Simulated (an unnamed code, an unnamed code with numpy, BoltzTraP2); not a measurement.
# Strain and the band edges of BaCaS2 (invented, alpha-NaFeO2 type)

Aim: how do the band edges of BaCaS2 (invented, alpha-NaFeO2 type) move and split under small strains? The cell was relaxed beforehand at this level; its volume lies 2.2 % over that of the starting entry.

Calculated with the unnamed code; DFT PBE, scalar-relativistic, plane waves, PAW.

Report form: the programs' logs are mostly left out.

## Step 1: Set-up

The structure is trigonal, space group R-3m (No. 166). The conventional cell has a = 4.285 Å, b = 4.285 Å, c = 21.126 Å, α = 90.00°, β = 90.00°, γ = 120.00°. Nearest to Ca lie 6 S at 2.93 Å. Nearest to Ba lie 6 S at 3.15 Å. Nearest to S lie 3 Ca at 2.93 Å and 3 Ba at 3.15 Å. Farther neighbours and most contacts between anions are not listed.

## Step 2: Tight relaxation

The runs that follow take small differences, which need a base closer to rest than an ordinary relaxation gives.

Input file input.yaml:

```yaml
crystal:
  lattice:
    - [2.1423466799, 1.2368846009, 7.0421471773]
    - [-2.1423466799, 1.2368846009, 7.0421471773]
    - [0.0, -2.4737686961, 7.0421472661]
  atoms:
    - { symbol: Ca, position: [1.0, 0.0, 0.0] }
    - { symbol: Ba, position: [0.5, 0.5, 0.5] }
    - { symbol: S, position: [0.2588563201, 0.2588563201, 0.2588563201] }
    - { symbol: S, position: [0.7411436799, 0.7411436799, 0.7411436799] }
kpoints:
  mp_grid: { grid: [9, 9, 9] }
hamiltonian:
  xc: pbe
scf:
  occupations: { method: fixed }
output:
  forces: true
  stress: true
  eigenvalues: true
relax:
  adjacent_minimum: "off"
  f_tol: 0.001
  max_steps: 60
  cell: { stress_tol: 0.01 }
```

Launch:

```sh
$ dft run input.yaml --threads 2 --pin off --max-ram 5120MiB --backend cpu --events-out ev --progress --plain --runs-dir out
```

It took 23 s on 2 threads of Arm Neoverse V2, shared host; peak memory 0.49 GiB.

Little changed from the start: no atom moved by 0.005 Å and no cell edge by 0.1 %.

This step gave:

| Quantity | Value |
| --- | --- |
| free energy | -9578.9369 eV |
| pressure | 9.75e-4 GPa |
| energy per atom | -2394.7342 eV |
| volume per atom | 28.00 Å³ |
| VBM k | 0, 0, 0 |
| CBM k | 0.1111, -0.4444, -0.4444 |
| gap on the ground-state mesh | 2.171 eV |
| direct gap on the ground-state mesh | 2.596 eV |

## Step 3: Effective masses

Central differences along 13 directions give the curvature at each extremum. Two step lengths are used, which the caption names.

Input file input.yaml:

```yaml
crystal:
  lattice:
    - [2.1425572819, 1.237006192, 7.0428267119]
    - [-2.1425572819, 1.237006192, 7.0428267119]
    - [0.0, -2.4740118784, 7.0428268008]
  atoms:
    - { symbol: Ca, position: [1.0, 0.0, 0.0] }
    - { symbol: Ba, position: [0.5, 0.5, 0.5] }
    - { symbol: S, position: [0.2588210962, 0.2588210962, 0.2588210962] }
    - { symbol: S, position: [0.7411789038, 0.7411789038, 0.7411789038] }
kpoints:
  mp_grid: { grid: [9, 9, 9] }
hamiltonian:
  xc: pbe
scf:
  occupations: { method: gaussian, width: 0.01 }
  n_extra_bands: 10
output:
  eigenvalues: true
  eigenstates:
    kpoints:
      - [0.0, -0.5, -0.5]
      - [0.002727989, -0.502727989, -0.5]
      - [0.001575005, -0.498424995, -0.50315001]
      - [0.008967205, -0.491032795, -0.491032794]
      - [0.003042676, -0.500815282, -0.502227393]
      - [0.000815282, -0.503042676, -0.497772607]
      - [0.008269751, -0.495588207, -0.493659228]
      - [-0.004411793, -0.508269751, -0.506340772]
      [... 151 more points cut here ...]
checkpoint:
  read: start.run
  write: ck
  compress: false
  write_wavefunctions: false
  write_every: 100000
```

Elapsed: 14 s, on 2 threads; peak memory 0.49 GiB.

Numbers from this step:

```yaml
free_energy: -9578.9370 eV
gap: 2.134 eV
least_direct_gap_at_the_extrema: 2.568 eV
```

Principal masses from central differences at 0.008 and 0.03 1/Å; none where several bands meet, where no mass tensor could be fitted or where the gap at the point is too small for a parabola. Band extrema:

```tsv
band	point	k1	k2	k3	valleys in the zone	degeneracy	E - E_VBM (eV)	direct gap there (eV)	m1 (m_e)	m2 (m_e)	m3 (m_e)	DOS mass of one valley (m_e)	conductivity mass (m_e)	non-parabolicity (1/eV)
conduction	F	0	-0.5	-0.5	3	1	2.134	2.568	0.329	0.333	1.35	0.529	0.442	-
valence	Γ	0	0	0	1	1	0	3.522	0.316	0.79	0.79	0.582	0.526	-
valence	F	0	-0.5	-0.5	3	1	-0.4347	2.568	-	-	-	-	-	-
```

The refined gap is 2.134 eV, 37 meV under the value on the ground-state mesh, which misses an extremum. Spin–orbit coupling is left out, and with these heavy atoms it can move the edges and change the masses.

## Step 4: Strained cell: uniform, +0.5 %

Uniform scaling of the cell gives the volume potentials and the stiffness against it.

The cell differs from the one that the last finished run ended in (a 7.465 → 7.502 Å, b 7.465 → 7.502 Å, c 7.465 → 7.502 Å).

Input file input.yaml:

```yaml
crystal:
  lattice:
    - [2.1532700683, 1.243191223, 7.0780408455]
    - [-2.1532700683, 1.243191223, 7.0780408455]
    - [0.0, -2.4863819378, 7.0780409348]
  atoms:
    - { symbol: Ca, position: [1.0, 0.0, 0.0] }
    - { symbol: Ba, position: [0.5, 0.5, 0.5] }
    - { symbol: S, position: [0.2588210962, 0.2588210962, 0.2588210962] }
    - { symbol: S, position: [0.7411789038, 0.7411789038, 0.7411789038] }
kpoints:
  mp_grid: { grid: [6, 6, 6] }
hamiltonian:
  xc: pbe
scf:
  occupations: { method: gaussian, width: 0.01 }
  n_extra_bands: 7
output:
  forces: true
  stress: true
  eigenvalues: true
  eigenstates:
    kpoints: [[0.0, 0.5, 0.5], [0.5, 0.0, 0.5], [0.5, 0.5, 0.0], [0.0, 0.0, 0.0]]
  write_potential: true
  volumetric_format: npy
relax:
  adjacent_minimum: "off"
  f_tol: 0.002
  max_steps: 30
```

Run time: 7.5 s. Hardware: 2 threads; peak memory 0.41 GiB.

Hardly anything moved in the relaxation; the energy changed by under 0.2 meV an atom.

From the run's Fermi level; bands 1 to 16 are filled. Levels at the listed points:

```tsv
k1	k2	k3	band 14 (eV)	band 15 (eV)	band 16 (eV)	band 17 (eV)	band 18 (eV)	band 19 (eV)
0	0.5	0.5	-2.131	-1.627	-1.514	1.082	4.278	4.306
0.5	0	0.5	-2.131	-1.627	-1.514	1.082	4.278	4.306
0.5	0.5	0	-2.131	-1.627	-1.514	1.082	4.278	4.306
0	0	0	-1.157	-1.157	-1.082	2.383	2.774	2.909
```

The pressure is -0.69 GPa.

## Step 5: Strained cell: uniform, -0.5 %

The opposite sign, so that central differences cancel the even orders.

The cell differs from the one that the last finished run ended in (a 7.502 → 7.427 Å, b 7.502 → 7.427 Å, c 7.502 → 7.427 Å).

input.yaml: that of step 4 with these lines changed.

```diff
@@ -2,5 +2,5 @@
   lattice:
-    - [2.1532700683, 1.243191223, 7.0780408455]
-    - [-2.1532700683, 1.243191223, 7.0780408455]
-    - [0.0, -2.4863819378, 7.0780409348]
+    - [2.1318444955, 1.2308211611, 7.0076125784]
+    - [-2.1318444955, 1.2308211611, 7.0076125784]
+    - [0.0, -2.461641819, 7.0076126668]
   atoms:
```

Run time: 7.4 s. Hardware: 2 threads; peak memory 0.41 GiB.

No atom moved by 0.005 Å in the relaxation.

From the run's Fermi level; bands 1 to 16 are filled. Levels at the listed points:

```tsv
k1	k2	k3	band 14 (eV)	band 15 (eV)	band 16 (eV)	band 17 (eV)	band 18 (eV)	band 19 (eV)
0	0.5	0.5	-2.159	-1.611	-1.488	1.051	4.402	4.411
0.5	0	0.5	-2.159	-1.611	-1.488	1.051	4.402	4.411
0.5	0.5	0	-2.159	-1.611	-1.488	1.051	4.402	4.411
0	0	0	-1.134	-1.134	-1.051	2.521	2.833	2.939
```

The pressure is 0.75 GPa.

## Step 6: Strained cell: along x, +0.5 %

A stretch along x gives the potentials and stresses for that axis.

The cell differs from the one that the last finished run ended in (a 7.427 → 7.468 Å, b 7.427 → 7.468 Å, c 7.427 → 7.465 Å).

input.yaml: that of step 5 with these lines changed.

```diff
@@ -2,5 +2,5 @@
   lattice:
-    - [2.1318444955, 1.2308211611, 7.0076125784]
-    - [-2.1318444955, 1.2308211611, 7.0076125784]
-    - [0.0, -2.461641819, 7.0076126668]
+    - [2.1532700683, 1.237006192, 7.0428267119]
+    - [-2.1532700683, 1.237006192, 7.0428267119]
+    - [0.0, -2.4740118784, 7.0428268008]
   atoms:
```

Elapsed: 14 s, on 2 threads; peak memory 0.47 GiB; 28 s of CPU time.

No atom moved by 0.005 Å in the relaxation.

From the run's Fermi level; bands 1 to 16 are filled. Levels at the listed points:

```tsv
k1	k2	k3	band 14 (eV)	band 15 (eV)	band 16 (eV)	band 17 (eV)	band 18 (eV)	band 19 (eV)
0	0.5	0.5	-2.14	-1.623	-1.506	1.07	4.313	4.338
0.5	0	0.5	-2.14	-1.623	-1.506	1.07	4.313	4.338
0.5	0.5	0	-2.158	-1.641	-1.504	1.07	4.315	4.334
0	0	0	-1.163	-1.15	-1.07	2.436	2.792	2.89
```

## Step 7: Strained cell: along x, -0.5 %

The same strain reversed: the difference of the two runs gives the linear term.

The cell differs from the one that the last finished run ended in (γ 33.5 → 33.2°; other edges change by under 0.2 %).

input.yaml: that of step 6 with these lines changed.

```diff
@@ -2,4 +2,4 @@
   lattice:
-    - [2.1532700683, 1.237006192, 7.0428267119]
-    - [-2.1532700683, 1.237006192, 7.0428267119]
+    - [2.1318444955, 1.237006192, 7.0428267119]
+    - [-2.1318444955, 1.237006192, 7.0428267119]
     - [0.0, -2.4740118784, 7.0428268008]
```

Wall time 14 s (2 threads); peak memory 0.47 GiB; 28 s of CPU time.

No atom moved by 0.005 Å in the relaxation.

From the run's Fermi level; bands 1 to 16 are filled. Levels at the listed points:

```tsv
k1	k2	k3	band 14 (eV)	band 15 (eV)	band 16 (eV)	band 17 (eV)	band 18 (eV)	band 19 (eV)
0	0.5	0.5	-2.149	-1.615	-1.497	1.063	4.366	4.378
0.5	0	0.5	-2.149	-1.615	-1.497	1.063	4.366	4.378
0.5	0.5	0	-2.131	-1.597	-1.498	1.064	4.364	4.382
0	0	0	-1.142	-1.129	-1.063	2.469	2.811	2.918
```

## Step 8: Strained cell: along z, +0.5 %

A stretch along z gives the potentials and stresses for that axis.

The cell differs from the one that the last finished run ended in (a 7.462 → 7.498 Å, b 7.462 → 7.498 Å, c 7.465 → 7.498 Å).

input.yaml: that of step 7 with these lines changed.

```diff
@@ -2,5 +2,5 @@
   lattice:
-    - [2.1318444955, 1.237006192, 7.0428267119]
-    - [-2.1318444955, 1.237006192, 7.0428267119]
-    - [0.0, -2.4740118784, 7.0428268008]
+    - [2.1425572819, 1.237006192, 7.0780408455]
+    - [-2.1425572819, 1.237006192, 7.0780408455]
+    - [0.0, -2.4740118784, 7.0780409348]
   atoms:
```

Run time: 7.4 s. Hardware: 2 threads; peak memory 0.41 GiB.

From the run's Fermi level; bands 1 to 16 are filled. Levels at the listed points:

```tsv
k1	k2	k3	band 14 (eV)	band 15 (eV)	band 16 (eV)	band 17 (eV)	band 18 (eV)	band 19 (eV)
0	0.5	0.5	-2.128	-1.607	-1.507	1.076	4.328	4.348
0.5	0	0.5	-2.128	-1.607	-1.507	1.076	4.328	4.348
0.5	0.5	0	-2.128	-1.607	-1.507	1.076	4.328	4.348
0	0	0	-1.137	-1.137	-1.076	2.417	2.792	2.937
```

## Step 9: Strained cell: along z, -0.5 %

The cell differs from the one that the last finished run ended in (a 7.498 → 7.432 Å, b 7.498 → 7.432 Å, c 7.498 → 7.432 Å, α 33.2 → 33.5°, β 33.2 → 33.5°, γ 33.2 → 33.5°).

input.yaml: that of step 8 with these lines changed.

```diff
@@ -2,5 +2,5 @@
   lattice:
-    - [2.1425572819, 1.237006192, 7.0780408455]
-    - [-2.1425572819, 1.237006192, 7.0780408455]
-    - [0.0, -2.4740118784, 7.0780409348]
+    - [2.1425572819, 1.237006192, 7.0076125784]
+    - [-2.1425572819, 1.237006192, 7.0076125784]
+    - [0.0, -2.4740118784, 7.0076126668]
   atoms:
```

The job ended after 7.3 s (2 threads; peak memory 0.41 GiB; 14 s of CPU time).

From the run's Fermi level; bands 1 to 16 are filled. Levels at the listed points:

```tsv
k1	k2	k3	band 14 (eV)	band 15 (eV)	band 16 (eV)	band 17 (eV)	band 18 (eV)	band 19 (eV)
0	0.5	0.5	-2.162	-1.632	-1.496	1.058	4.349	4.369
0.5	0	0.5	-2.162	-1.632	-1.496	1.058	4.349	4.369
0.5	0.5	0	-2.162	-1.632	-1.496	1.058	4.349	4.369
0	0	0	-1.155	-1.155	-1.058	2.491	2.81	2.912
```

## Step 10: Deformation potentials

Levels of different cells share no zero. Differences between bands need none; single edges are taken against a deep semicore band.

This step: DFT PBE, scalar-relativistic, plane waves, PAW (unnamed code with numpy post-processing).

Numbers from this step:

```
modulus for uniform scaling (Voigt)     : 48 GPa
conduction volume potential             : 6.432 eV, from the deepest semicore band
valence volume potential                : 4.337 eV, from the deepest semicore band
longitudinal constants                  : 81.5, 81.5, 84.2 GPa, along x, y and z of the run's Cartesian frame, ions relaxed
bulk modulus                            : 47.9 GPa
volume deformation potential of the gap : 2.095 eV, dE_gap/dlnV
pressure coefficient of the gap         : -43.7 meV/GPa
```

Central differences at +-0.005; hydro per unit volume strain; mean over a degenerate set; potential at the nuclei: smooth potential under a Gaussian of 0.2 Å, mean over atoms; neither reference gives absolute potentials; axial rows are left out, since a level close to the edge can cross it under strain. Deformation, by row:

```tsv
strain	band	point	kx (Å⁻¹)	ky (Å⁻¹)	kz (Å⁻¹)	dE/d(strain), from the electrostatic potential at the nuclei (eV)	the same from the deepest semicore band (eV)	lowest branch less the mean (eV)	highest branch less the mean (eV)
hydro	conduction	F	0.733	0.423	-0.297	-	6.432	-	-
hydro	valence	Γ	0	0	0	-	4.337	-	-
```

One per cent more volume, by uniform scaling, moves the gap of 2.13 eV by +21 meV.

## Step 11: Outcome

| Property | Result |
| --- | --- |
| modulus for uniform scaling (Voigt) | 48 GPa |
| conduction volume potential | 6.432 eV, from the deepest semicore band |
| valence volume potential | 4.337 eV, from the deepest semicore band |
| longitudinal constants | 81.5, 81.5, 84.2 GPa, along x, y and z of the run's Cartesian frame, ions relaxed |
| bulk modulus | 47.9 GPa |
| volume deformation potential of the gap | 2.095 eV, dE_gap/dlnV |
| pressure coefficient of the gap | -43.7 meV/GPa |

What this shows: The gap changes by 2.10 eV per unit of uniform volume strain, and by -44 meV per GPa of hydrostatic pressure. Uniform shrinking of the cell narrows the gap. Differences between bands need no reference. Shifts of a single edge depend on the reference, and the one used here is not absolute. Spin–orbit coupling is left out, which can shift and split bands of the heavier elements. The structure was built on a prototype and is not known to exist; its stability against other structures was not tested.

[Launcher and loader lines and one remark on files are left out of these logs.]

[Logs are printed without paths, hosts, clocks, repeated set-up lines and the standing remarks that a program may print on its own settings, such as how far it seeks lower states.]

[Hosts, paths, dates, database ids (printed as entryN), source tags and the programs' standing remarks are cut or masked in the printed files.]
